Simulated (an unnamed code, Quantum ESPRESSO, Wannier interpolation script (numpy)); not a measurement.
## 1T RuBr2 monolayer: intrinsic spin Hall effect

Wanted: a Wannier model of 1T RuBr2 monolayer with spin–orbit coupling and its spin Hall conductivity.

Main program and level: unnamed code; PBE with U = 2 eV on Ru, plane waves, spinors with spin–orbit coupling; Wannier interpolation.

## Step 1: The starting structure

The cell holds 3 atoms: 1 Ru and 2 Br. Cell: a = 3.650 Å, b = 3.650 Å, c = 16.070 Å, α = 90.0°, β = 90.0°, γ = 120.0°. own sheet built from covalent radii, 13 A of vacuum; start for a relaxation. Vacuum lies along c.

 

## Step 2: Coarse relaxation

The built sheet is only a guess, so atoms and in-plane cell are relaxed first, cheaply: no spin–orbit coupling and a coarse mesh. The height of the cell is held.

Input file input.yaml:

```yaml
crystal:
  lattice:
    - [3.64952, 0.0, 0.0]
    - [-1.82476, 3.160577, 0.0]
    - [0.0, 0.0, 16.07]
  atoms:
    - { symbol: Ru, position: [0.0, 0.0, 0.5], spin: 2.0 }
    - { symbol: Br, position: [0.33333333, 0.66666667, 0.59550979] }
    - { symbol: Br, position: [0.66666667, 0.33333333, 0.40449021] }
magnetization:
  spin_polarized: true
kpoints:
  mp_grid: { grid: [5, 5, 1] }
scf:
  occupations: { method: fermi_dirac, width: 0.05 }
  max_iter: 100
hamiltonian:
  xc: pbe
  hubbard: { sites: [{ species: Ru, l: d, u_eff: 2.0 }] }
relax:
  adjacent_minimum: "off"
  f_tol: 0.05
  max_steps: 40
  cell: { fix: [c, alpha, beta] }
```

Run with:

```sh
dft run input.yaml --threads 4 --pin off --max-ram 10240MiB --backend cpu --events-out ev --progress --plain --runs-dir out
```

Numbers of over 12 decimals in the logs are rounded to 6 here.

Output:

```text
Ru: projections on atomic orbitals take those of the free atom [Ar 3d10] 4s2 4p6 4d7 5s1, of charge +0.00 (hamiltonian.pseudopotentials.projection_atoms); the dataset's partial waves leave at most 8.1e-6 of an orbital's norm unspanned inside its sphere
[...]
F+E_penalty+E_count = -11444.20919462 eV   max|allowed force component| = 5.299e-3 eV/Å   (the final SCF, on the basis selected at the relaxed cell)
  cell:  # Å, volume = 198.3711 Å³
    - [3.775426, 0.0, 0]
    - [-1.887713, 3.269615, 0]
    - [0, 0, 16.07]
  atoms:
    - { symbol: Ru, position: [0, 0, 0.5] }
    - { symbol: Br, position: [0.333333, 0.666667, 0.583505] }
    - { symbol: Br, position: [0.666667, 0.333333, 0.416495] }
[key lines of the parts left out:]
SCF converged after 8 iterations
Magnetization: -0.0000 μB (15.0000 up, 15.0000 down)
Free energy (F): -11444.209195 eV
Fermi energy:    0.142853 eV
P = ⅓ Tr σ = 0.0060 GPa (0.060 kbar)
```

Wall time 5.6 s (4 threads of Arm Neoverse V2, shared host); peak memory 0.47 GiB.

Relaxation path:

| step | energy less that of the first step (eV) | largest force component (eV/Å) | pressure (GPa) | volume (Å³) |
| --- | --- | --- | --- | --- |
| 1 | 0.0000 | 0.9104 | -0.78 | 185.36 |
| 2 | -0.1644 | 0.3006 | 1.00 | 192.76 |
| 3 | -0.1853 | 0.0055 | 0.11 | 196.87 |
| 4 | -0.1861 | 0.0055 | 0.01 | 198.37 |
| 5* | -0.1869 | 0.0053 | 0.01 | 198.37 |

Relaxation steps marked * repeat the geometry before them on a plane-wave basis chosen anew for their cell, so energy and pressure can jump there.

The run keeps the 12 symmetry operations that it works with, so distortions that break them were not tested.

| cell as run | before | after | change |
| --- | --- | --- | --- |
| a (Å) | 3.650 | 3.775 | +3.4 % |
| b (Å) | 3.650 | 3.775 | +3.4 % |

The atoms that moved most (Å, along periodic axes as changes of fractional coordinates times the final cell, across vacuum about the mean position):

| atom | dx | dy | dz | length |
| --- | --- | --- | --- | --- |
| Br3 | 0.000 | 0.000 | 0.193 | 0.193 |
| Br2 | 0.000 | 0.000 | -0.193 | 0.193 |

Final coordinates:

```xyz
3
Lattice="3.7754 0.0000 0.0000 -1.8877 3.2696 0.0000 0.0000 0.0000 16.0700" Properties=species:S:1:pos:R:3
Ru    0.0000    0.0000    8.0350
Br    0.0000    2.1797    9.3769
Br    1.8877    1.0899    6.6931
```

## Step 3: Relaxation

A finer mesh and a tighter force limit carry the relaxation on; a new start also renews the basis for the changed cell.

input.yaml, the sections that differ from step 2:

```yaml
crystal:
  lattice:
    - [3.7754261323, 0.0, 0.0]
    - [-1.8877130662, 3.2696149407, 0.0]
    - [0.0, 0.0, 16.07]
  atoms:
    - { symbol: Ru, position: [0.0, 0.0, 0.5], spin: 2.0 }
    - { symbol: Br, position: [0.3333333333, 0.6666666667, 0.5835048761] }
    - { symbol: Br, position: [0.6666666667, 0.3333333333, 0.4164951239] }
kpoints:
  mp_grid: { grid: [7, 7, 1] }
relax:
  adjacent_minimum: "off"
  f_tol: 0.01
  max_steps: 60
  cell: { fix: [c, alpha, beta] }
# magnetization, scf, hamiltonian: as in step 2
```

Output:

```text
[...]
Crystal: 3 atoms, lattice volume = 198.371 Å³
Basis set: ecut = 420 eV, 3893 PW (Γ), exchange–correlation on 54×54×216 points (8 copies of the dense FFT grid, shifted against one another)
Bands: 20, of which v1, the nominal top of the filled ones, is band 15 counted from 1 (14 counted from 0)
Symmetry: 12 space group operations
[...]
--- Relaxed structure (1 steps of the walk, 1 accepted, 1 SCFs on fresh bases) ---
[...]
cell:  # Å, volume = 198.3711 Å³
    - [3.775426, 2.8867432436607945e-11, 0.0]
    - [-1.887713, 3.269615, 0.0]
    - [0.0, 0.0, 16.07]
  atoms:
    - { symbol: Ru, position: [0.0, 0.0, 0.500000] }
    - { symbol: Br, position: [0.333333, 0.666667, 0.5835048761] }
    - { symbol: Br, position: [0.666667, 0.333333, 0.416495] }
[key lines of the parts left out:]
SCF converged after 6 iterations
Magnetization: -0.0000 μB (15.0000 up, 15.0000 down)
Free energy (F): -11444.210651 eV
Fermi energy:    0.172195 eV
P = ⅓ Tr σ = -0.0002 GPa (-0.002 kbar)
```

Elapsed: 3.4 s, on 4 threads; peak memory 0.49 GiB.

Little changed from the start: no atom moved by 0.005 Å and no cell edge by 0.1 %.

The relaxations use PAW potentials, the runs below norm-conserving ones.

## Step 4: Self-consistent run

Without spin–orbit coupling the anomalous Hall conductivity of a collinear magnet vanishes, so the run uses two-component states. It also sets the energy scale for the windows of the Wannier step. With the coupling on, the direction of the moments lowers the symmetry and decides which components may be finite. A path through the zone is solved too, as a test for the model.

Starting order: parallel moments, majority spin along (0.00, 0.00, 1.00).

Input file input.yaml:

```yaml
crystal:
  lattice:
    - [3.7754261323, 0.0, 0.0]
    - [-1.8877130662, 3.2696149407, 0.0]
    - [0.0, 0.0, 16.07]
  atoms:
    - { symbol: Ru, position: [0.0, 0.0, 0.5], spin: 2.0, spin_axis: [0.0, 0.0, 1.0] }
    - { symbol: Br, position: [0.3333333333, 0.6666666667, 0.5835048761] }
    - { symbol: Br, position: [0.6666666667, 0.3333333333, 0.4164951239] }
kpoints:
  mp_grid: { grid: [7, 7, 1] }
  band_path:
    path:
      - [0.0, 0.0, 0.0]
      - [0.5, 0.0, 0.0]
      - [0.3333333333, 0.3333333333, 0.0]
      - [0.0, 0.0, 0.0]
    npoints: 15
scf:
  occupations: { method: fermi_dirac, width: 0.05 }
  n_extra_bands: 8
  max_iter: 120
hamiltonian:
  xc: pbe
  pseudopotentials: { kind: nc_fr }
  hubbard: { sites: [{ species: Ru, l: d, u_eff: 2.0 }] }
magnetization:
  noncollinear: true
  spin_orbit: true
basis:
  ecutwfc: 910.0
output:
  write_bands: true
  eigenvalues: true
checkpoint:
  write: ck
```

Output:

```text
Warning: basis.ecutwfc = 910 eV is below the records' recommended 1142.878222 eV, and the density's cutoff is lower with it unless basis.ecutrho_ratio is high enough to keep the records' density cutoff: compare with a run at a higher cutoff
[...]
Crystal: 3 atoms, lattice volume = 198.371 Å³
Basis set: ecut = 910 eV, 12403 PW (Γ)
Bands: 38, of which v1, the nominal top of the filled ones, is band 30 counted from 1 (29 counted from 0)
Symmetry: 6 space group operations + 6 with time reversal
[...]
k-points: 8 of 49 (time reversal used)
Projection manifold: j_resolved (fully-relativistic pseudo-atomic orbitals)
[...]
Starting moments: Σ|m| = 2 μB on 1 of 3 sites
[...]
SCF iter   2: F=—  HF=-3604.887686 eV  |F-HF|=—  |Δ(HF+E_count)|=   4.62e-1  Δρ=4.53e-2  dr2=5.96e-1  dr2_m=9.42e-1  ethr=2.42e-3  |M|=1.54e-1 ∫|m|=6.93e-1 μB  |m|>n=1.1e-1 m-floor=1.1e-1 τ_xc=1.1e-2 mc-row=1.1e-1 uncertified=78  β_m=0.30  ⟨swp⟩=2.0  Hψ=335  notcnv=0
[...]
spin=Noncollinear: Resta preconditioning applied to the charge; magnetization (m_x, m_y, m_z) channels mix plain (no charge-response kernel on spin).
SCF iter   3: F=—  HF=-3605.302868 eV  |F-HF|=—  |Δ(HF+E_count)|=   4.15e-1  Δρ=3.59e-2  dr2=3.14e-1  dr2_m=5.88e-1  ethr=1.99e-3  |M|=5.67e-2 ∫|m|=5.49e-1 μB  |m|>n=1.1e-1 m-floor=1.1e-1 τ_xc=1.7e-2 mc-row=1.1e-1 uncertified=48  β_m=0.30  ⟨swp⟩=1.0  Hψ=368  notcnv=0  defer=3
[...]
SCF iter  19: F=-3605.897506 eV  HF=-3605.897506 eV  |F-HF|=5.00e-12  |Δ(HF+E_count)|=  5.15e-10  Δρ=6.67e-8  dr2=7.14e-12  dr2_m=3.49e-12  ethr=1.00e-12  |M|=1.98e-8 ∫|m|=5.17e-6 μB  |m|>n=0.0e0 m-floor=0.0e0 τ_xc=1.1e-11 mc-row=0.0e0  ⟨swp⟩=3.5  Hψ=868  notcnv=0
[...]
SCF 1 converged in 19 iterations: F = -3605.897506 eV  dr2 = 7.14e-12
NSCF: frozen V_eff on 46 k-points
SCF converged after 19 iterations
Magnetization: |M| = 0.0000 μB,  M = (+0.0000, -0.0000, +0.0000) μB
Absolute magnetization: 0.0000 μB (∫|m|)
  site 0: m = (-0.0000, +0.0000, -0.0000) μB, |m| = 0.0000 μB  (R = 1.06 Å)
  site 1: m = (-0.0000, -0.0000, -0.0000) μB, |m| = 0.0000 μB  (R = 1.06 Å)
  site 2: m = (+0.0000, +0.0000, -0.0000) μB, |m| = 0.0000 μB  (R = 1.06 Å)
Free energy (F): -3605.897506 eV
[...]
Internal energy: -3605.897506 eV  (E = F + TS)
E sigma→0 (E₀):  -3605.897506 eV
Fermi energy:    0.207173 eV
[...]
--- Hubbard shell moments (per corrected site; Tr N, ν in electrons; μ in μ_B) ---
  shell 0: Tr N=7.2939  μ_S=(+0.0000, -0.0000, -0.0000)  μ_L=(-0.0000, +0.0000, -0.0000)  μ=(-0.0000, -0.0000, -0.0000)  ν=0.1060 (axis n/a)
--- Band table (eV; the first three rows and the last of 8) ---
  k-point 0: bands = [... 26 lower, -1.9374, -1.9374, -1.0204, -1.0204, 1.8180, 1.8180, 1.8928, 1.8928, ... 4 higher]
  k-point 1: bands = [... 26 lower, -1.5234, -1.5234, -0.8338, -0.8338, 1.3140, 1.3140, 1.7352, 1.7352, ... 4 higher]
  k-point 2: bands = [... 26 lower, -1.2786, -1.2786, -0.8343, -0.8343, 1.2142, 1.2142, 1.6809, 1.6809, ... 4 higher]
  k-point 7: bands = [... 26 lower, -1.2185, -1.2185, -0.9442, -0.9442, 1.3292, 1.3292, 1.6498, 1.6498, ... 4 higher]
Occupation matrices written to <dir>
```

The job ended after 58 s (4 threads; peak memory 2.6 GiB; 3.8 min of CPU time).

Numbers from this step:

```yaml
fermi_energy: 0.2072 eV
gap_the_smaller_of_mesh_and_path: 1.908 eV
magnetization: 0 μB
```

The spin moment about the atom, smooth weight 0.5 Å wide vanishes on all atoms.

The moments are lost.

The cutoff lies under the one recommended for these potentials, to save time; total energies need not be converged at it.

## Step 5: Topological invariants

The run restarts from the converged density, follows the filled states over planes of the zone, and reads parities where the symmetry of the state allows it.

input.yaml, the sections that differ from step 4:

```yaml
kpoints:
  mp_grid: { grid: [7, 7, 1] }
checkpoint:
  read: ck
output:
  topological_invariants: true
# crystal, scf, hamiltonian, magnetization, basis: as in step 4
```

Output:

```text
[...]
Crystal: 3 atoms, lattice volume = 198.371 Å³
Basis set: ecut = 910 eV, 12403 PW (Γ)
Bands: 38, of which v1, the nominal top of the filled ones, is band 30 counted from 1 (29 counted from 0)
Symmetry: 6 space group operations + 6 with time reversal
[...]
k-points: 8 of 49 (time reversal used)
[...]
the run has no time-reversal symmetry; each plane has a Chern number C
  bands 30 and 31 are separated throughout the plane, as estimated from the states at the SCF's k-points
  smallest direct gap kept (no minimum is searched for): 1.9083 eV, known to 1.3e-3 eV, at k = (0.0052, 0.2143, 0.0000) in reciprocal vectors
  plane       C
  k3 = 0      0
[key lines of the parts left out:]
Converged-ψ floor refinement (derivative, response, wavefunction or occupation consumer): ⟨swp⟩=8.4  Hψ=1205  notcnv=0
SCF converged after 3 iterations
Magnetization: |M| = 0.0000 μB,  M = (-0.0000, +0.0000, +0.0000) μB
Free energy (F): -3605.897506 eV
Fermi energy:    0.207175 eV
```

Elapsed: 38 s, on 4 threads; peak memory 1.9 GiB.

Planes of the zone:

| normal | place | result |
| --- | --- | --- |
| b3 | centre | Chern number 0 |

All planes carry Chern number 0, so the filled bands give no quantised Hall current.

## Step 6: Wannier functions

Hall sums need up to millions of k-points, far too many to solve directly. Wannier functions carry the Hamiltonian from a coarse mesh to any point. States in the frozen window are kept exactly on the mesh, and the wide outer window gives the s and p orbitals states to project on.

Trial orbitals: Ru 5s, Ru 4d, Br 4s and Br 4p (28 spinor functions). The windows are counted from 0.16 eV, midway between the highest filled and the lowest empty state of the run before: outer to 11.2 eV above it, frozen to 2.9 eV.

Edit input.yaml of step 5 so:

```diff
@@ -26,3 +26,12 @@
   read: ck
+  post_process_only: true
 output:
-  topological_invariants: true
+  wannier:
+    kmesh: [4, 4, 1]
+    projections:
+      - { species: Ru, l: s, shell: 5 }
+      - { species: Ru, l: d, shell: 4 }
+      - { species: Br, l: s, shell: 4 }
+      - { species: Br, l: p, shell: 4 }
+    seedname: w
+    disentanglement: { window: [-16.81, 11.33], frozen_window: [-16.81, 3.02] }
```

Output:

```text
[...]
davidson cushion auto → off  (block headroom 8 ≥ Hubbard manifold empty extent 3; pin scf.eigensolver.cushion to override)
Crystal: 3 atoms, lattice volume = 198.371 Å³
Basis set: ecut = 910 eV, 12403 PW (Γ)
Bands: 38, of which v1, the nominal top of the filled ones, is band 30 counted from 1 (29 counted from 0)
Symmetry: 6 space group operations + 6 with time reversal
[...]
k-points: 8 of 49 (time reversal used)
Projection manifold: j_resolved (fully-relativistic pseudo-atomic orbitals)
[...]
SCF 1: post-processed at a frozen density
[...]
WARN: eigensolver did not converge (k=0): 4 band(s) unlocked after 20 sweeps at ethr=1.20e-12 eV (storage-precision floor; scheduled 1.00e-12 eV) (lowest unlocked band 34, counted from 0; max residual 3.61e-2 eV among the unlocked bands, 3.61e-2 eV over every band; other slots of this pass that fall short are told together in one closing line; warning suppressed until the next SCF loop or pass starts)
WARN: eigensolver did not converge in 6 slots of this pass, the one above among them; of largest residual over every band (k=0): 4 band(s) unlocked (lowest unlocked band 34, counted from 0; max residual 3.61e-2 eV among the unlocked bands, 3.61e-2 eV over every band); of lowest unlocked band (k=0): band 34
the Wannier pass solved 6 of the 16 points of its mesh, and has the states at the others by symmetry: states obtained by the crystal's operations at points that were solved too leave a residual of 3.26e-13 eV (read by the count's bands and the next), within 1.67e-5 eV
[...]
post-processed at a frozen density (a non-self-consistent diagonalisation pass)
Frozen density: held to its close (this run's Kohn–Sham map moves it by 1.020 times the closing residual that it is held to, a close tighter than 2.5e-8 e/Å³ being held as that figure; up to 4 times is held)
Magnetization: |M| = 0.0000 μB,  M = (-0.0000, -0.0000, +0.0000) μB
Absolute magnetization: 0.0000 μB (∫|m|)
  site 0: m = (-0.0000, -0.0000, -0.0000) μB, |m| = 0.0000 μB  (R = 1.06 Å)
  site 1: m = (+0.0000, -0.0000, -0.0000) μB, |m| = 0.0000 μB  (R = 1.06 Å)
  site 2: m = (-0.0000, +0.0000, -0.0000) μB, |m| = 0.0000 μB  (R = 1.06 Å)
Free energy (F): -3605.897506 eV
[...]
Internal energy: -3605.897506 eV  (E = F + TS)
E sigma→0 (E₀):  -3605.897506 eV
Fermi energy:    0.207173 eV
[...]
--- Hubbard shell moments (per corrected site; Tr N, ν in electrons; μ in μ_B) ---
  shell 0: Tr N=7.2939  μ_S=(+0.0000, -0.0000, -0.0000)  μ_L=(-0.0000, +0.0000, -0.0000)  μ=(-0.0000, +0.0000, -0.0000)  ν=0.1060 (axis n/a)
--- Band table (eV; the first three rows and the last of 8) ---
  k-point 0: bands = [... 26 lower, -1.9374, -1.9374, -1.0204, -1.0204, 1.8180, 1.8180, 1.8928, 1.8928, ... 4 higher]
  k-point 1: bands = [... 26 lower, -1.5234, -1.5234, -0.8338, -0.8338, 1.3140, 1.3140, 1.7352, 1.7352, ... 4 higher]
  k-point 2: bands = [... 26 lower, -1.2786, -1.2786, -0.8343, -0.8343, 1.2142, 1.2142, 1.6809, 1.6809, ... 4 higher]
  k-point 7: bands = [... 26 lower, -1.2185, -1.2185, -0.9442, -0.9442, 1.3292, 1.3292, 1.6498, 1.6498, ... 4 higher]
```

It took 70 s on 4 threads; peak memory 2.3 GiB; 4.6 min of CPU time.

The run warns that some states missed the solver's threshold; the test on the path below shows whether that reached the model.

The run wrote the overlaps, projections and energies for the next step.

[end of part 1 of 2]

[Logs and program files are shortened in this print: banners, set-up blocks, solver, clock and traceback lines can be left out without a mark of their own.]

[Logs are printed without paths, hosts, clocks, repeated set-up lines and the standing remarks that a program may print on its own settings, such as how far it seeks lower states.]

[Hosts, paths, dates, database ids (printed as entryN), source tags and the programs' standing remarks are cut or masked in the printed files.]

[Where a cell is said to come from a database of computed structures, the database is the Materials Project.]

[Lattice constants of own cells that a recipe calls measured were typed without a cited source.]

[This study's Quantum ESPRESSO runs used version 7.5.]
